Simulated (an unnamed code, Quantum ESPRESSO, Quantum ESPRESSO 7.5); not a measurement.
**Ti2NO2 MXene, 1 layer against a metal electrode**

Aim: potential against charge for Ti2NO2 MXene, 1 layer facing a metal electrode, and the capacitance that follows.

Calculated with Quantum ESPRESSO 7.5; plane-wave DFT, PBEsol, GBRV ultrasoft pseudopotentials (geometry by the unnamed code with PAW datasets; geometry under PBE).

**1. The structure**

The cell holds 5 atoms: 2 O, 2 Ti and 1 N. Cell: a = 3.029 Å, b = 3.029 Å, c = 20.716 Å, α = 90.0°, β = 90.0°, γ = 120.0°. It derives from Ti2NO2. Vacuum lies along c.

This run has no spin polarisation, although Ti can carry a moment. A spin-polarised state was not tried and may lie lower.

**2. Geometry from the unnamed code**

A relaxation in the unnamed code fixes the structure of this slab for the runs on it.

input.yaml reads:

```yaml
crystal:
  lattice:
    - [3.02874, 0.0, 0.0]
    - [-1.51437, 2.6229657815, 0.0]
    - [0.0, 0.0, 20.715841334]
  atoms:
    - { symbol: O, position: [0.3333333333, 0.6666666667, 0.386177895] }
    - { symbol: Ti, position: [0.6666666667, 0.3333333333, 0.4423117752] }
    - { symbol: "N", position: [0.0, 0.0, 0.5] }
    - { symbol: Ti, position: [0.3333333333, 0.6666666667, 0.5576882248] }
    - { symbol: O, position: [0.6666666667, 0.3333333333, 0.613822105] }
kpoints:
  mp_grid: { grid: [12, 12, 1] }
hamiltonian:
  xc: pbe
scf:
  occupations: { method: fermi_dirac, width: 0.05 }
  convergence: { dr2_threshold: 1.0e-08 }
efield:
  axis: 3
  dipole_correction: true
  ramp_position: 0.97
  ramp_width: 0.04
relax:
  f_tol: 0.01
  cell: { fix: [c, alpha, beta] }
output:
  write_potential: true
  write_density: true
  volumetric_format: npy
```

Launch:

```console
> dft run input.yaml --threads 4 --pin off --max-ram 8192MiB --backend cpu --events-out ev --progress --plain --runs-dir out
```

Numbers of over 12 decimals in the logs are rounded to 6 here.

The program printed:

```text
Warning: relax.cell: scf.convergence.dr2_threshold = 1e-8 eV is looser than the 5e-10 eV advised for a relaxation that steers and ends on the stress (1e-10 eV for each atom of the cell: 5). What an SCF threshold leaves in a stress goes as its square root, and in the free energy as the threshold itself, and one threshold admits the most on a small cell: [figures from the program's tests cut] Set scf.convergence.dr2_threshold to 5e-10 eV or tighter. The threshold is an SCF's pass mark: one that does not reach it within its budget of iterations ends unconverged, or closes short of it on a stop that the run arms, and scf.convergence.dr2_threshold's page says what that costs each kind of run
Engine: dft, aarch64-unknown-linux-gnu
Pseudopotentials: kind: paw
Pseudopotential: O, paw, valence charge 6, recommended cutoff 420 eV (normal), O.paw
Pseudopotential: Ti, paw, valence charge 12, recommended cutoff 420 eV (normal), Ti.paw
Pseudopotential: N, paw, valence charge 5, recommended cutoff 420 eV (normal), N.paw
Functional definition: PBE
  parameter kappa = 0.804
  parameter beta = 0.066725
  exchange = pbe_x(kappa = kappa, mu = beta*pi^2/3)
  correlation = pbe_c(beta = beta)
Crystal: 5 atoms, lattice volume = 164.572 Å³
Basis set: ecut = 420 eV, 3165 PW (Γ), exchange–correlation on 48×48×288 points (8 copies of the dense FFT grid, shifted against one another)
Bands: 26, of which v1, the nominal top of the filled ones, is band 21 counted from 1 (20 counted from 0)
Symmetry: 6 space group operations
k-points: 19 of 144 (time reversal used)
Non-local potential: O, projectors of the file, l = 0: 2, l = 1: 2, l = 2: 1
Non-local potential: Ti, projectors of the file, l = 0: 3, l = 1: 2, l = 2: 3, l = 3: 1
Non-local potential: N, projectors of the file, l = 0: 2, l = 1: 2, l = 2: 1
PAW form: soft (Blöchl's): semilocal exchange-correlation on the pseudo side does not see the compensation charge
PAW one-centre angular grid: O, 110 points (default); XC on 64 Gauss nodes
PAW one-centre angular grid: Ti, 590 points (default); XC on 64 Gauss nodes
PAW one-centre angular grid: N, 110 points (default); XC on 64 Gauss nodes
Initial density: superposition of atomic densities (neutral atoms: chi_scale 0, normalization atom), corrected by the library's trained network
Initial wavefunctions: pseudopotential atomic-orbital guess
Functional: x = pbe(κ = 0.804, μ = 0.219515), c = pbe(β = 0.066725)
SCF iter   1: F=—  HF=-6524.464410 eV  |F-HF|=—  |Δ(HF+E_count)|=         —  Δρ=4.84e-3  dr2=1.29e-1  ethr=1.77e-3  p=0.000 e·Å  D=6.41e-5 V/Å  ΔV_dip=-0.00 eV  dr2_dipole=1.32e-7  V_vac-E_F(+/−)=7.27/7.27 eV  ⟨swp⟩=7.4  Hψ=2430  notcnv=0
efield: sawtooth ramp at fractional position 0.9700 (set: `efield.ramp_position`, or a place that a band, a saddle search or an elastic batch's reference lends), width 0.0400; the density the first Hamiltonian is built on has a dipole p = 0.000 e·Å; the dipole correction subtracts the counter field D = 6.41e-5 V/Å, which shifts the + side's vacuum level by -0.00 eV against the − side's; the planar-averaged density in the ramp window peaks in size at 1.6e-5 e/Å³
preconditioner: auto → LDOS  [metal: Δε(μ)=0.047 eV  Ē_g=8.532 eV  σ=0.050 eV  W_gap=0.22  n_scr=14 (ndim 8)  ℏωp=14.5 eV  f_vac=0.654  D(μ)=2.48/eV (n_scr^D=10)  β→1.0]
SCF iter   2: F=—  HF=-6524.448924 eV  |F-HF|=—  |Δ(HF+E_count)|=   1.55e-2  Δρ=3.57e-3  dr2=2.22e-2  ethr=3.15e-4  p=-0.000 e·Å  D=-1.46e-4 V/Å  ΔV_dip=0.00 eV  dr2_dipole=3.97e-7  V_vac-E_F(+/−)=7.37/7.37 eV  ⟨swp⟩=2.9  Hψ=980  notcnv=0  defer=1
SCF iter   3: F=—  HF=-6524.447011 eV  |F-HF|=—  |Δ(HF+E_count)|=   1.91e-3  Δρ=1.11e-3  dr2=2.69e-3  ethr=5.42e-5  p=-0.000 e·Å  D=-3.70e-5 V/Å  ΔV_dip=0.00 eV  dr2_dipole=1.20e-7  V_vac-E_F(+/−)=7.34/7.34 eV  ⟨swp⟩=3.3  Hψ=1128  notcnv=0  defer=1
SCF iter   4: F=—  HF=-6524.446807 eV  |F-HF|=—  |Δ(HF+E_count)|=   2.05e-4  Δρ=2.02e-4  dr2=1.01e-4  ethr=6.57e-6  p=-0.000 e·Å  D=-1.58e-5 V/Å  ΔV_dip=0.00 eV  dr2_dipole=3.88e-8  V_vac-E_F(+/−)=7.35/7.35 eV  ⟨swp⟩=2.0  Hψ=668  notcnv=0  defer=1
SCF iter   5: F=—  HF=-6524.446869 eV  |F-HF|=—  |Δ(HF+E_count)|=   6.21e-5  Δρ=4.49e-5  dr2=2.20e-6  ethr=2.47e-7  p=-0.000 e·Å  D=-3.84e-6 V/Å  ΔV_dip=0.00 eV  dr2_dipole=5.05e-9  V_vac-E_F(+/−)=7.35/7.35 eV  ⟨swp⟩=2.2  Hψ=890  notcnv=0  defer=1
SCF iter   6: F=—  HF=-6524.446999 eV  |F-HF|=—  |Δ(HF+E_count)|=   1.30e-4  Δρ=1.08e-5  dr2=1.40e-7  ethr=5.37e-9  p=-0.000 e·Å  D=-8.91e-7 V/Å  ΔV_dip=0.00 eV  dr2_dipole=1.34e-9  V_vac-E_F(+/−)=7.35/7.35 eV  ⟨swp⟩=2.9  Hψ=1002  notcnv=0  defer=1
SCF iter   7: F=-6524.447000 eV  HF=-6524.446999 eV  |F-HF|=2.28e-7  |Δ(HF+E_count)|=   9.32e-8  Δρ=2.84e-6  dr2=9.68e-9  ethr=2.44e-11  p=0.000 e·Å  D=1.47e-7 V/Å  ΔV_dip=-0.00 eV  dr2_dipole=4.03e-10  V_vac-E_F(+/−)=7.35/7.35 eV  ⟨swp⟩=11.6  Hψ=3951  notcnv=0
SCF 1 converged in 7 iterations: F = -6524.447000 eV  dr2 = 9.68e-9
  greatest PAW one-centre occupation: 0.999 electrons in one spin orbital (limit 2), on the Ti atom at site 1 (counted from 0), in its partial waves of l = 0
relax step   1: F+E_penalty+E_count = -6524.44699963 eV  Δ(F+E_penalty+E_count) = +0.000e0 eV  max|allowed force component| = 3.847e0 eV/Å  Δτ_max = 0.0000 Å  P = -4.687 GPa  Ω = 164.572 Å³  fix = [c, alpha, beta]  reactions: c -5.015 GPa  (7 SCF iters, accepted)
Crystal: 5 atoms, lattice volume = 163.696 Å³
Basis set: ecut = 420 eV, 3129 PW (Γ), exchange–correlation on 48×48×288 points (8 copies of the dense FFT grid, shifted against one another)
Initial density: handed on by an earlier stage of this run
Initial wavefunctions: those handed on with the density
iter 1 solved again at ethr=8.33e-4 eV; its pass at ethr=3.10e-3 eV (dr2=3.42e-1 eV) is discarded
SCF iter   1: F=—  HF=-6525.361958 eV  |F-HF|=—  |Δ(HF+E_count)|=         —  Δρ=1.48e-2  dr2=3.52e-1  ethr=8.33e-4  p=0.000 e·Å  D=1.87e-6 V/Å  ΔV_dip=-0.00 eV  dr2_dipole=1.04e-9  V_vac-E_F(+/−)=7.07/7.07 eV  ⟨swp⟩=1.6  Hψ=3391  notcnv=0
efield: sawtooth ramp at fractional position 0.9700 (set: `efield.ramp_position`, or a place that a band, a saddle search or an elastic batch's reference lends), width 0.0400; the density the first Hamiltonian is built on has a dipole p = 0.000 e·Å; the dipole correction subtracts the counter field D = 1.87e-6 V/Å, which shifts the + side's vacuum level by -0.00 eV against the − side's; the planar-averaged density in the ramp window peaks in size at 4.5e-6 e/Å³
[...]
relax step   5: F+E_penalty+E_count = -6525.27239945 eV  Δ(F+E_penalty+E_count) = -5.747e-4 eV  max|allowed force component| = 3.422e-2 eV/Å  Δτ_max = 0.0083 Å  P = -0.038 GPa  Ω = 161.405 Å³  energy of the carried Pulay correction = +4.105e-3 eV  fix = [c, alpha, beta]  reactions: c -0.021 GPa  (6 SCF iters, accepted)
[...]
relax step   6: F+E_penalty+E_count = -6525.27243662 eV  Δ(F+E_penalty+E_count) = -3.717e-5 eV  max|allowed force component| = 3.461e-3 eV/Å  Δτ_max = 0.0016 Å  P = -0.000 GPa  Ω = 161.425 Å³  energy of the carried Pulay correction = +4.079e-3 eV  fix = [c, alpha, beta]  reactions: c +0.019 GPa  (5 SCF iters, accepted)
[...]
relax step   7: F+E_penalty+E_count = -6525.26892870 eV  Δ(F+E_penalty+E_count) = +3.508e-3 eV  max|allowed force component| = 3.299e-3 eV/Å  Δτ_max = 0.0000 Å  P = -0.045 GPa  Ω = 161.425 Å³  fix = [c, alpha, beta]  reactions: c -0.008 GPa  stress off target by 6.30e-2 GPa on what of the cell is left free  SCF on the basis re-selected at this cell (its energy is not comparable with the rows above)  (4 SCF iters)
[...]
relax step   8: F+E_penalty+E_count = -6525.26908667 eV  Δ(F+E_penalty+E_count) = -1.580e-4 eV  max|allowed force component| = 9.443e-4 eV/Å  Δτ_max = 0.0006 Å  P = -0.009 GPa  Ω = 161.318 Å³  energy of the carried Pulay correction = +1.341e-4 eV  fix = [c, alpha, beta]  reactions: c -0.005 GPa  (4 SCF iters, accepted)
iter 1 solved again at ethr=2.04e-7 eV; its pass at ethr=3.10e-3 eV (dr2=8.35e-5 eV) is discarded
SCF iter   1: F=—  HF=-6525.268846 eV  |F-HF|=—  |Δ(HF+E_count)|=         —  Δρ=3.94e-6  dr2=1.00e-8  ethr=2.04e-7  p=0.000 e·Å  D=2.14e-6 V/Å  ΔV_dip=-0.00 eV  dr2_dipole=5.65e-12  V_vac-E_F(+/−)=5.72/5.72 eV  ⟨swp⟩=4.8  Hψ=4184  notcnv=0
efield: sawtooth ramp at fractional position 0.9700 (set: `efield.ramp_position`, or a place that a band, a saddle search or an elastic batch's reference lends), width 0.0400; the density the first Hamiltonian is built on has a dipole p = 0.000 e·Å; the dipole correction subtracts the counter field D = 2.14e-6 V/Å, which shifts the + side's vacuum level by -0.00 eV against the − side's; the planar-averaged density in the ramp window peaks in size at 3.4e-6 e/Å³
eigensolver tolerance schedule: the retry pair's looser diagonalisation over-reported the residual by 8313.46 of it (diagonalisation noise at 1.20 of the residual, at the tolerance the schedule requests for it); recorded, not acted on — ethr = c·dr2/N_el stays at c = 1.0e-1
preconditioner: auto → LDOS  [metal: Δε(μ)=0.037 eV  Ē_g=9.083 eV  σ=0.050 eV  W_gap=0.18  n_scr=14 (ndim 8)  ℏωp=14.6 eV  f_vac=0.662  D(μ)=3.22/eV (n_scr^D=12)  β→1.0]
SCF iter   2: F=—  HF=-6525.268945 eV  |F-HF|=—  |Δ(HF+E_count)|=   9.85e-5  Δρ=2.89e-6  dr2=8.58e-9  ethr=2.44e-11  p=0.000 e·Å  D=2.31e-6 V/Å  ΔV_dip=-0.00 eV  dr2_dipole=1.41e-12  V_vac-E_F(+/−)=5.72/5.72 eV  ⟨swp⟩=11.1  Hψ=4640  notcnv=0
SCF iter   3: F=-6525.268945 eV  HF=-6525.268945 eV  |F-HF|=2.26e-9  |Δ(HF+E_count)|=   4.54e-9  Δρ=6.99e-7  dr2=3.25e-10  ethr=2.09e-11  p=0.000 e·Å  D=2.24e-6 V/Å  ΔV_dip=-0.00 eV  dr2_dipole=3.77e-13  V_vac-E_F(+/−)=5.72/5.72 eV  ⟨swp⟩=7.9  Hψ=3455  notcnv=0
SCF 9 converged in 3 iterations: F = -6525.268945 eV  dr2 = 3.25e-10
relax step   9: F+E_penalty+E_count = -6525.26894480 eV  Δ(F+E_penalty+E_count) = +1.419e-4 eV  max|allowed force component| = 9.991e-4 eV/Å  Δτ_max = 0.0000 Å  P = -0.009 GPa  Ω = 161.318 Å³  fix = [c, alpha, beta]  reactions: c -0.005 GPa  stress off target by 1.15e-2 GPa on what of the cell is left free  SCF on the basis re-selected at this cell (its energy is not comparable with the rows above)  (3 SCF iters)
basis re-selected at this cell: Δ(F+E_penalty+E_count) = +1.419e-4 eV, ΔP = -0.001 GPa vs the last step (what re-selecting the basis moved, of the pressure what is left beyond the Pulay correction that the steps carried, after the strain that the cell walked since its last selection, with what the two solves' SCF thresholds leave and, on support functions, any second-order correction that the steps lacked; it is no m [...]
WARN: The output density's exchange-correlation potential varies sharply where the density is thin. Do not read a vacuum level from v_tot or v_xc, or from such a field of the output density. On a cell that repeats whose density bears no net charge and no dipole along the vacuum's axis use v_es (v_loc + v_h of the components); under efield.dipole_correction with no amplitude use v_es + v_field, which holds any externa [...]
SCF converged after 3 iterations
Free energy (F): -6525.268945 eV
Harris-Foulkes:  -6525.268945 eV  (|F-HF|=2.26e-9)
Internal energy: -6525.242192 eV  (E = F + TS)
E sigma→0 (E₀):  -6525.255568 eV
Entropy (-TS):   -0.026753 eV (-5.351 meV/atom)
Fermi energy:    0.224631 eV
Dipole field:    D = 0.000001 V/Å  (p = 0.000001 e·Å, saw-weighted, corrected)
Work function:   Φ+ = 5.7190 eV   Φ− = 5.7190 eV
Levels:          The Fermi level and band energies are counted from a zero that moves with the ramp; work functions are not
--- Per-component energies (eV) ---
  E_band       = -831.041451
  E_kinetic    = 1027.719616
  E_local      = -38486.836994  (includes V_loc(G=0)·N_el)
  E_nonlocal   = 150.330983
  E_hartree    = 18708.367521
  E_xc         = -405.513889
  E_vxc        = -512.535972  (∫ρ·V_xc dr)
  E_paw        = -2534.874097  (= ΣΔE_a)
  E_vpaw       = -426.459011  (= ΣTr[D̂ρ^β])
  E_aug_tail   = 0.005287  (compensation charges beyond the density's cutoff)
  E_efield     = 0.000000  (sawtooth field / dipole correction)
  E_vefield    = -0.000011  (∫n·V_field dr)
  E_ewald      = 15015.559382
  E_smearing   = -0.026753  (= −TS)
  E_closure    = -0.000000  (closes the sum)
  Σ components = -6525.268945   (vs F -6525.268945, Δ=0.00e0)
--- Forces (eV/Å), atoms counted from 1 ---
  atom   1  O      0.00000000     0.00000000     0.00099860
  atom   2  Ti     0.00000000     0.00000000     0.00048145
  atom   3  N      0.00000000     0.00000000    -0.00000007
  atom   4  Ti     0.00000000    -0.00000000    -0.00048066
  atom   5  O      0.00000000    -0.00000000    -0.00099909
  max |Σ_I F_I| component: 2.28e-7 eV/Å
--- Stress (GPa, compression-positive) ---
       -0.011478       0.000000       0.000000
        0.000000      -0.011478       0.000000
        0.000000       0.000000      -0.005266
  P = ⅓ Tr σ = -0.0094 GPa (-0.094 kbar)
--- Band table (eV; the first three rows and the last of 19) ---
  k-point 0: bands = [... 17 lower, -2.5419, -2.0395, -2.0395, 0.2397, 0.2397, 0.9964, 1.1667, 1.1667, ... 1 higher]
  k-point 1: bands = [... 17 lower, -2.5584, -2.3672, -2.2781, 0.3312, 0.4922, 0.8310, 1.1819, 1.4522, ... 1 higher]
  k-point 2: bands = [... 17 lower, -3.5693, -2.7323, -2.2734, 0.1878, 0.8757, 1.0574, 1.3715, 1.7354, ... 1 higher]
  k-point 18: bands = [... 17 lower, -4.1869, -3.5493, -3.5493, 0.7745, 1.1791, 1.1791, 1.9671, 2.1288, ... 1 higher]
--- Relaxed structure (7 steps of the walk, 7 accepted, 2 SCFs on fresh bases) ---
  F+E_penalty+E_count = -6525.26894480 eV   max|allowed force component| = 9.991e-4 eV/Å   (the final SCF, on the basis selected at the relaxed cell)
  cell:  # Å, volume = 161.3184 Å³
    - [2.998647, -1.1136673012088582e-18, 0]
    - [-1.499323, 2.596904, 0]
    - [0, 0, 20.715841334]
  atoms:
    - { symbol: O, position: [0.333333, 0.666667, 0.393438] }
    - { symbol: Ti, position: [0.666667, 0.333333, 0.438867] }
    - { symbol: N, position: [0, 0, 0.500000] }
    - { symbol: Ti, position: [0.333333, 0.666667, 0.561133] }
    - { symbol: O, position: [0.666667, 0.333333, 0.606562] }
```

Elapsed: 20 s, on 4 threads of Arm Neoverse V1, shared host; peak memory 0.48 GiB.

Step by step:

```csv
step,energy less that of the first step (eV),largest force component (eV/Å),pressure (GPa),volume (Å³)
1,0.0000,3.8470,-4.69,164.57
2,-0.7846,0.7976,-1.54,163.70
3,-0.8187,0.3431,0.49,159.67
4,-0.8248,0.0453,0.09,161.61
5,-0.8254,0.0342,-0.04,161.41
6,-0.8254,0.0035,0.00,161.43
7*,-0.8219,0.0033,-0.04,161.43
8,-0.8221,0.0009,-0.01,161.32
9*,-0.8219,0.0010,-0.01,161.32
```

Relaxation steps marked * repeat the geometry before them on a plane-wave basis chosen anew for their cell, so energy and pressure can jump there.

Forces are held to the 6 operations that the run works with; a distortion that breaks them can't arise in this run.

```csv
cell as run,before,after,change
a (Å),3.029,2.999,-1.0 %
b (Å),3.029,2.999,-1.0 %
```

The atoms that moved most (Å, along periodic axes as changes of fractional coordinates times the final cell, across vacuum about the mean position):

```csv
atom,dx,dy,dz,length
O1,0.000,0.000,0.150,0.150
O5,0.000,0.000,-0.150,0.150
Ti2,0.000,0.000,-0.071,0.071
Ti4,0.000,0.000,0.071,0.071
```

The relaxed structure:

```xyz
5
Lattice="2.9986 0.0000 0.0000 -1.4993 2.5969 0.0000 0.0000 0.0000 20.7158" Properties=species:S:1:pos:R:3
O     0.0000    1.7313    8.1504
Ti    1.4993    0.8656    9.0915
N     0.0000    0.0000   10.3579
Ti    0.0000    1.7313   11.6243
O     1.4993    0.8656   12.5654
```

This step gave:

| Property | Result |
| --- | --- |
| free energy | -6525.2689 eV |
| energy at zero smearing | -6525.2556 eV |
| smearing term TS | 0.02675 eV |
| Fermi energy | 0.2246 eV |
| symmetry operations | 6 |
| work function of the upper face | 5.719 eV |
| work function of the lower face | 5.719 eV |
| dipole along the normal | 1.18e-6 e·Å |

[end of part 1 of 5]

[Logs are printed without paths, hosts, clocks, repeated set-up lines and the standing remarks that a program may print on its own settings, such as how far it seeks lower states.]

[Hosts, paths, dates, database ids (printed as entryN), source tags and the programs' standing remarks are cut or masked in the printed files.]

[Maps of the electrostatic potential energy from the unnamed code leave out the sawtooth potential of an applied field or a dipole correction, so their vacuum need not be flat; planar profiles and work functions include it.]
